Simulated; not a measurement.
Two G0W0 runs on PtSSe/PtSSe (1T bilayer).

The cell holds 6 atoms: 2 Pt, 2 S and 2 Se. Cell: a = 3.588 Å, b = 3.588 Å, c = 40.000 Å, α = 90.0°, β = 90.0°, γ = 120.0°. Regions: layer 1 (PtSSe), 3 atoms (1 Pt, 1 S and 1 Se); layer 2 (PtSSe), 3 atoms (1 Pt, 1 S and 1 Se). Vacuum lies along c.

```xyz
6
Lattice="3.5882 0.0000 0.0000 -1.7941 3.1074 0.0000 0.0000 0.0000 40.0000" Properties=species:S:1:pos:R:3
Pt    0.0000    0.0000   17.1462
S     0.0000    2.0716   18.3446
Se    1.7941    1.0358   15.8060
Pt    1.7941    1.0358   22.8538
S     0.0000    2.0716   21.6554
Se    0.0000    0.0000   24.1940
```

The structure was relaxed with PBEsol-D3(BJ). The runs that relaxed it are not among those shown. Spin-orbit coupling is left out unless a run names it.

The first (start PBEsol, 6×6×1 mesh, 657 empty bands, screening to 75 eV, PAW set soft_1 files; 8 threads of Arm Neoverse V1, shared host) gave, on its mesh: starting gap 0.99 eV, G0W0 gap 1.70 eV, mean of 1 + 4πα/V (set by the cell height) 4.17, 5.1 min.

The second gave: starting gap 0.99 eV, G0W0 gap 1.63 eV, mean of 1 + 4πα/V (set by the cell height) 4.27, 63 s.

What was changed in the input? Choose among start, files, mesh, bands and cutoff, frequency model or another key.

Changed: empty bands from 657 to 265 and screening cutoff (eV) from 75.0 to 41. The starting gap stayed, which rules out the functional and points to the GW step. Other changes could give like numbers; this is the one that was made.

Limits: not at the basis limit; coarse mesh for a sheet; no spin polarisation; d states lean on the start; no spin-orbit coupling.

[Paths, hosts, dates, memory and timing lines, banners, echoed tables and standing remarks are left out of the program output.]

[Logs are printed without paths, hosts, clocks, repeated set-up lines and the standing remarks that a program may print on its own settings, such as how far it seeks lower states.]

[Runs of the session that timed out or met a known fault of the program may be left out.]

[Cells called generated may have been cut or substituted from an entry of the Crystallography Open Database or the Materials Project.]

[Hosts, paths, dates, database ids (printed as entryN), source tags and the programs' standing remarks are cut or masked in the printed files.]
